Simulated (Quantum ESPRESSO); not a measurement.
# Band extrema and thermoelectric coefficients of MgI2 (invented, fluorite type), part 2 of 5

How do electrons and holes move in MgI2 (invented, fluorite type)? Find the band edges, their curvature and the transport coefficients against doping.

Quantum ESPRESSO 7.5; DFT PBE, scalar-relativistic, plane waves, GBRV ultrasoft pseudopotentials.

So far, gap on the ground-state mesh (eV): step 2 (a first look on a coarse mesh) 0.349.

### 3. Relaxing the structure

Gaps and masses hang on the geometry, which is therefore relaxed at this level first.

relax.in

```
&control
   calculation = 'vc-relax'
   prefix = 'x'
   outdir = './tmp'
   pseudo_dir = './pseudo'
   tprnfor = .true.
   tstress = .true.
   forc_conv_thr = 2.0d-05
   etot_conv_thr = 1.0d-07
   nstep = 40
/
&system
   ibrav = 0
   nat = 3
   ntyp = 2
   ecutwfc = 45.0
   ecutrho = 270.0
   occupations = 'fixed'
   nbnd = 14
/
&electrons
   conv_thr = 1.0d-11
   mixing_beta = 0.7
   electron_maxstep = 100
/
&ions
/
&cell
   press_conv_thr = 0.1
/
ATOMIC_SPECIES
 Mg     24.3050  Mg.upf
 I     126.9045  I.upf
CELL_PARAMETERS angstrom
     0.000000000    3.506590000    3.506590000
     3.506590000    0.000000000    3.506590000
     3.506590000    3.506590000    0.000000000
ATOMIC_POSITIONS crystal
 Mg     0.000000000   0.000000000   0.000000000
 I      0.250000000   0.250000000   0.250000000
 I      0.750000000   0.750000000   0.750000000
K_POINTS automatic
 8 8 8 0 0 0
```

The run is started by

```console
> OMP_NUM_THREADS=1 mpirun -n 4 pw.x -nk 4 -in relax.in > relax.out
```

The log of the run:

```text
[banner, memory and clock lines left out]
Program PWSCF v.7.5

     Message from routine setup:
     using ibrav=0 with symmetry is DISCOURAGED, use correct ibrav instead

     G-vector sticks info

     bravais-lattice index     =            0
     lattice parameter (alat)  =       9.3713  a.u.
     unit-cell volume          =     581.9445 (a.u.)^3
     number of atoms/cell      =            3
     number of atomic types    =            2
     number of electrons       =        24.00
     number of Kohn-Sham states=           14
     kinetic-energy cutoff     =      45.0000  Ry
     charge density cutoff     =     270.0000  Ry
     scf convergence threshold =      1.0E-11
     mixing beta               =       0.7000
     number of iterations used =            8  plain     mixing
     energy convergence thresh.=      1.0E-07
     force convergence thresh. =      2.0E-05
     press convergence thresh. =      1.0E-01
     Exchange-correlation= SLA  PW   PBE  PBE
                           (   1   4   3   4   0   0   0)
     nstep                     =           40

     celldm(1)=   9.371279  celldm(2)=   0.000000  celldm(3)=   0.000000
     celldm(4)=   0.000000  celldm(5)=   0.000000  celldm(6)=   0.000000

     crystal axes: (cart. coord. in units of alat)
               a(1) = (   0.000000   0.707107   0.707107 )
               a(2) = (   0.707107   0.000000   0.707107 )
               a(3) = (   0.707107   0.707107   0.000000 )

     reciprocal axes: (cart. coord. in units 2 pi/alat)
               b(1) = ( -0.707107  0.707107  0.707107 )
               b(2) = (  0.707107 -0.707107  0.707107 )
               b(3) = (  0.707107  0.707107 -0.707107 )

     PseudoPot. # 1 for Mg read from file:
     ./pseudo/Mg.upf
     Pseudo is Ultrasoft, Zval = 10.0
     Using radial grid of  821 points,  7 beta functions with:
                l(1) =   0
                l(2) =   0
                l(3) =   0
                l(4) =   1
                l(5) =   1
                l(6) =   2
                l(7) =   2
     Q(r) pseudized with  8 coefficients,  rinner =    1.200   1.200   1.200
                                                       1.200   1.200

     PseudoPot. # 2 for I  read from file:
     ./pseudo/I.upf
     Pseudo is Ultrasoft + core correction, Zval =  7.0
     Using radial grid of  893 points,  6 beta functions with:
                l(1) =   0
                l(2) =   0
                l(3) =   1
                l(4) =   1
                l(5) =   2
                l(6) =   2
     Q(r) pseudized with  8 coefficients,  rinner =    1.500   1.500   1.500
                                                       1.500   1.500

     atomic species   valence    mass     pseudopotential
     Mg               10.00    24.30500     Mg( 1.00)
     I                 7.00   126.90450     I ( 1.00)

     48 Sym. Ops., with inversion, found

   Cartesian axes

     site n.     atom                  positions (alat units)
         1        Mg     tau(   1) = (   0.0000000   0.0000000   0.0000000  )
         2        I      tau(   2) = (   0.3535534   0.3535534   0.3535534  )
         3        I      tau(   3) = (   1.0606602   1.0606602   1.0606602  )

     number of k points=    29
                       cart. coord. in units 2pi/alat
        k(    1) = (   0.0000000   0.0000000   0.0000000), wk =   0.0039062
        k(    2) = (   0.0883883   0.0883883  -0.0883883), wk =   0.0312500
        k(    3) = (   0.1767767   0.1767767  -0.1767767), wk =   0.0312500
        k(    4) = (   0.2651650   0.2651650  -0.2651650), wk =   0.0312500
        k(    5) = (  -0.3535534  -0.3535534   0.3535534), wk =   0.0156250
        k(    6) = (   0.1767767   0.0000000   0.0000000), wk =   0.0234375
        k(    7) = (   0.2651650   0.0883883  -0.0883883), wk =   0.0937500
        k(    8) = (   0.3535534   0.1767767  -0.1767767), wk =   0.0937500
        k(    9) = (  -0.2651650  -0.4419417   0.4419417), wk =   0.0937500
        k(   10) = (  -0.1767767  -0.3535534   0.3535534), wk =   0.0937500
        k(   11) = (  -0.0883883  -0.2651650   0.2651650), wk =   0.0937500
        k(   12) = (   0.0000000  -0.1767767   0.1767767), wk =   0.0468750
        k(   13) = (   0.3535534   0.0000000   0.0000000), wk =   0.0234375
        k(   14) = (   0.4419417   0.0883883  -0.0883883), wk =   0.0937500
        k(   15) = (  -0.1767767  -0.5303301   0.5303301), wk =   0.0937500
        k(   16) = (  -0.0883883  -0.4419417   0.4419417), wk =   0.0937500
[...]
Dense  grid:    43655 G-vectors     FFT dimensions: (  50,  50,  50)

     Smooth grid:    23589 G-vectors     FFT dimensions: (  45,  45,  45)

     Check: negative core charge=   -0.000002

     Initial potential from superposition of free atoms

     starting charge      23.6996, renormalised to      24.0000
     Starting wfcs are   13 randomized atomic wfcs +    1 random wfcs

     per-process dynamical memory:    66.9 Mb

     Self-consistent Calculation

     iteration #  1     ecut=    45.00 Ry     beta= 0.70
     Davidson diagonalization with overlap
     ethr =  1.00E-02,  avg # of iterations =  4.7

     Threshold (ethr) on eigenvalues was too large:
     Diagonalizing with lowered threshold

     Davidson diagonalization with overlap
     ethr =  4.47E-04,  avg # of iterations =  1.7

     total energy              =    -256.69694901 Ry
     estimated scf accuracy    <       0.10316965 Ry

     iteration #  2     ecut=    45.00 Ry     beta= 0.70
     Davidson diagonalization with overlap
     ethr =  4.30E-04,  avg # of iterations =  2.4

     total energy              =    -256.72397971 Ry
     estimated scf accuracy    <       0.01117469 Ry

     iteration #  3     ecut=    45.00 Ry     beta= 0.70
     Davidson diagonalization with overlap
     ethr =  4.66E-05,  avg # of iterations =  3.0

     total energy              =    -256.72542474 Ry
     estimated scf accuracy    <       0.00039896 Ry

     iteration #  4     ecut=    45.00 Ry     beta= 0.70
     Davidson diagonalization with overlap
     ethr =  1.66E-06,  avg # of iterations =  5.2

     total energy              =    -256.72547446 Ry
     estimated scf accuracy    <       0.00001023 Ry

     iteration #  5     ecut=    45.00 Ry     beta= 0.70
     Davidson diagonalization with overlap
     ethr =  4.26E-08,  avg # of iterations =  4.4

     total energy              =    -256.72548384 Ry
     estimated scf accuracy    <       0.00000019 Ry

     iteration #  6     ecut=    45.00 Ry     beta= 0.70
     Davidson diagonalization with overlap
     ethr =  8.07E-10,  avg # of iterations =  2.7

[...]
l(5) =   2
                l(6) =   2
     Q(r) pseudized with  8 coefficients,  rinner =    1.500   1.500   1.500
                                                       1.500   1.500

     atomic species   valence    mass     pseudopotential
     Mg               10.00    24.30500     Mg( 1.00)
     I                 7.00   126.90450     I ( 1.00)

     48 Sym. Ops., with inversion, found

   Cartesian axes

     site n.     atom                  positions (alat units)
         1        Mg     tau(   1) = (  -0.0000000  -0.0000000   0.0000000  )
         2        I      tau(   2) = (   0.3794889   0.3794889   0.3794889  )
         3        I      tau(   3) = (   1.1384666   1.1384666   1.1384666  )

     number of k points=    29
                       cart. coord. in units 2pi/alat
[...]
k(   22) = (   0.3293904   0.1646952  -0.0000000), wk =   0.0937500
        k(   23) = (  -0.2470428  -0.4117380   0.5764332), wk =   0.1875000
        k(   24) = (  -0.1646952  -0.3293904   0.4940856), wk =   0.0937500
        k(   25) = (  -0.1646952  -0.4940856   0.6587808), wk =   0.0937500
        k(   26) = (  -0.0823476  -0.4117380   0.5764332), wk =   0.1875000
        k(   27) = (   0.0000000  -0.3293904   0.4940856), wk =   0.0937500
        k(   28) = (  -0.6587808   0.1646952  -0.0000000), wk =   0.0468750
        k(   29) = (  -0.6587808   0.3293904  -0.0000000), wk =   0.0234375

     Dense  grid:    53977 G-vectors     FFT dimensions: (  54,  54,  54)

     Smooth grid:    29363 G-vectors     FFT dimensions: (  45,  45,  45)

     Check: negative core charge=   -0.000002

     Initial potential from superposition of free atoms

     starting charge      23.6996, renormalised to      24.0000
     Starting wfcs are   13 randomized atomic wfcs +    1 random wfcs

     per-process dynamical memory:    69.1 Mb

     Self-consistent Calculation

[...]
c_bands:  1 eigenvalues not converged
     c_bands:  1 eigenvalues not converged
     c_bands:  1 eigenvalues not converged
[...]
total energy              =    -256.76110891 Ry
[...]
iteration #  3     ecut=    45.00 Ry     beta= 0.70
     Davidson diagonalization with overlap
     ethr =  7.39E-05,  avg # of iterations =  2.4

     total energy              =    -256.76385409 Ry
     estimated scf accuracy    <       0.00047766 Ry

     iteration #  4     ecut=    45.00 Ry     beta= 0.70
     Davidson diagonalization with overlap
     ethr =  1.99E-06,  avg # of iterations =  3.8

     total energy              =    -256.76389033 Ry
     estimated scf accuracy    <       0.00000753 Ry

     iteration #  5     ecut=    45.00 Ry     beta= 0.70
     Davidson diagonalization with overlap
     ethr =  3.14E-08,  avg # of iterations =  2.6

     total energy              =    -256.76389327 Ry
     estimated scf accuracy    <       0.00000045 Ry

     iteration #  6     ecut=    45.00 Ry     beta= 0.70
     Davidson diagonalization with overlap
     ethr =  1.86E-09,  avg # of iterations =  2.8

     total energy              =    -256.76389341 Ry
     estimated scf accuracy    <       0.00000004 Ry

     iteration #  7     ecut=    45.00 Ry     beta= 0.70
     Davidson diagonalization with overlap
     ethr =  1.49E-10,  avg # of iterations =  3.7

     total energy              =    -256.76389343 Ry
     estimated scf accuracy    <          1.6E-09 Ry

     iteration #  8     ecut=    45.00 Ry     beta= 0.70
     Davidson diagonalization with overlap
     ethr =  6.50E-12,  avg # of iterations =  3.5

     total energy              =    -256.76389343 Ry
     estimated scf accuracy    <          4.9E-11 Ry

     iteration #  9     ecut=    45.00 Ry     beta= 0.70
     Davidson diagonalization with overlap
     ethr =  2.04E-13,  avg # of iterations =  4.4

     total energy              =    -256.76389343 Ry
     estimated scf accuracy    <          3.9E-13 Ry

     iteration # 10     ecut=    45.00 Ry     beta= 0.70
     Davidson diagonalization with overlap
     ethr =  1.00E-13,  avg # of iterations =  1.0

     End of self-consistent calculation

          k = 0.0000 0.0000 0.0000 (  3695 PWs)   bands (ev):

[...]
k = 0.1647 0.1647-0.1647 (  3660 PWs)   bands (ev):

[...]
k = 0.2470 0.2470-0.2470 (  3681 PWs)   bands (ev):

[...]
k = 0.1647 0.0000-0.0000 (  3675 PWs)   bands (ev):

[...]
k = 0.2470 0.0823-0.0823 (  3667 PWs)   bands (ev):

[...]
k = 0.3294 0.1647-0.1647 (  3676 PWs)   bands (ev):

[...]
k = 0.3294 0.0000-0.0000 (  3655 PWs)   bands (ev):

[...]
k = 0.4117 0.0823-0.0823 (  3659 PWs)   bands (ev):

[...]
k =-0.0000-0.3294 0.3294 (  3669 PWs)   bands (ev):

[...]
k = 0.4941-0.0000-0.0000 (  3671 PWs)   bands (ev):

[...]
k =-0.0823-0.5764 0.5764 (  3664 PWs)   bands (ev):

[...]
k =-0.0000-0.4941 0.4941 (  3660 PWs)   bands (ev):

[...]
k =-0.6588-0.0000 0.0000 (  3692 PWs)   bands (ev):

[...]
k = 0.3294 0.1647-0.0000 (  3654 PWs)   bands (ev):

   -73.1980 -39.9506 -39.9506 -39.9506  -8.4752  -7.6001   0.4445   0.8987
[...]
k =-0.2470-0.4117 0.5764 (  3662 PWs)   bands (ev):

   -73.1980 -39.9506 -39.9506 -39.9506  -8.2712  -7.7969   0.0785   0.6175
[...]
k =-0.1647-0.3294 0.4941 (  3656 PWs)   bands (ev):

   -73.1980 -39.9506 -39.9506 -39.9506  -8.0361  -8.0290  -0.0581   0.5271
[...]
k =-0.1647-0.4941 0.6588 (  3683 PWs)   bands (ev):

   -73.1980 -39.9506 -39.9506 -39.9506  -8.2695  -7.7608  -0.2717   0.3646
     0.8322   2.7864   3.3991   3.5961   5.6365   8.3045

          k =-0.0823-0.4117 0.5764 (  3670 PWs)   bands (ev):

   -73.1980 -39.9506 -39.9506 -39.9506  -8.1089  -7.9174  -0.4280   0.2448
     1.1392   2.2811   3.5150   3.7555   5.9452   8.6203

          k = 0.0000-0.3294 0.4941 (  3665 PWs)   bands (ev):

   -73.1980 -39.9506 -39.9506 -39.9506  -8.0977  -7.9444  -0.3046   0.3281
     1.5483   1.7711   3.1934   3.7617   6.1590   8.5105

          k =-0.6588 0.1647-0.0000 (  3688 PWs)   bands (ev):

   -73.1980 -39.9506 -39.9506 -39.9506  -8.1767  -7.8237  -0.6168   0.2456
     0.7413   2.9120   3.6634   4.0228   5.5303   8.7275

          k =-0.6588 0.3294-0.0000 (  3676 PWs)   bands (ev):

   -73.1980 -39.9506 -39.9506 -39.9506  -8.0085  -8.0085  -0.5073   0.0751
     1.6908   1.6908   3.7696   3.9035   6.0048   8.2828

     highest occupied, lowest unoccupied level (ev):     4.0955    4.6833

!    total energy              =    -256.76389343 Ry
     estimated scf accuracy    <          3.0E-14 Ry

     The total energy is the sum of the following terms:
     one-electron contribution =    -118.90783135 Ry
     hartree contribution      =      62.96047952 Ry
     xc contribution           =    -113.70775145 Ry
     ewald contribution        =     -87.10879014 Ry

     convergence has been achieved in  10 iterations

     Forces acting on atoms (cartesian axes, Ry/au):

     atom    1 type  1   force =     0.00000000   -0.00000000   -0.00000000
     atom    2 type  2   force =    -0.00000000    0.00000000   -0.00000000
     atom    3 type  2   force =     0.00000000   -0.00000000    0.00000000

     Total force =     0.000000     Total SCF correction =     0.000000

     Computing stress (Cartesian axis) and pressure

          total   stress  (Ry/bohr**3)                   (kbar)     P=        0.04
   0.00000027   0.00000000   0.00000000            0.04        0.00        0.00
   0.00000000   0.00000027   0.00000000            0.00        0.04        0.00
   0.00000000   0.00000000   0.00000027            0.00        0.00        0.04

     XML data file, charge density, pseudopotentials, collected wavefunctions
```

Wall time 84 s (4 MPI ranks of Arm Neoverse V1, shared host); peak memory 0.15 GiB; 5.6 min of CPU time.

The steps of the relaxation:

```
step  energy less that of the first step (eV)  largest force (eV/Å)  volume (Å³)
   1                                   0.0000                0.0000        86.24
   2                                  -0.2308                0.0000        90.69
   3                                  -0.3989                0.0000        95.76
   4                                  -0.5133                0.0000       103.72
   5                                  -0.5207                0.0000       106.14
   6                                  -0.5209                0.0000       106.62
   7                                  -0.5209                0.0000       106.64
   8                                  -0.5226                0.0000       106.64
```

| conventional cell, symmetrised | before | after | change |
| --- | --- | --- | --- |
| a (Å) | 7.013 | 7.528 | +7.3 % |
| b (Å) | 7.013 | 7.528 | +7.3 % |
| c (Å) | 7.013 | 7.528 | +7.3 % |
| volume (Å³/atom) | 28.75 | 35.55 | +23.7 % |

The relaxed structure:

```
Mg I
1.0
     0.00000    3.76382    3.76382
     3.76382    0.00000    3.76382
     3.76382    3.76382    0.00000
Mg I
1 2
Cartesian
  0.0000 0.0000 0.0000
  1.8819 1.8819 1.8819
  5.6457 5.6457 5.6457
```

This step gave:

| Property | Result |
| --- | --- |
| free energy | -3493.4507 eV |
| energy per atom | -1164.4836 eV |
| volume per atom | 35.55 Å³ |
| pressure | 0.004 GPa |
| gap on the ground-state mesh | 0.5878 eV |

The cell grew by 23.7 % in volume.

[end of part 2 of 5]

[Launcher and loader lines and one remark on files are left out of these logs.]

[Logs are printed without paths, hosts, clocks, repeated set-up lines and the standing remarks that a program may print on its own settings, such as how far it seeks lower states.]

[Hosts, paths, dates, database ids (printed as entryN), source tags and the programs' standing remarks are cut or masked in the printed files.]
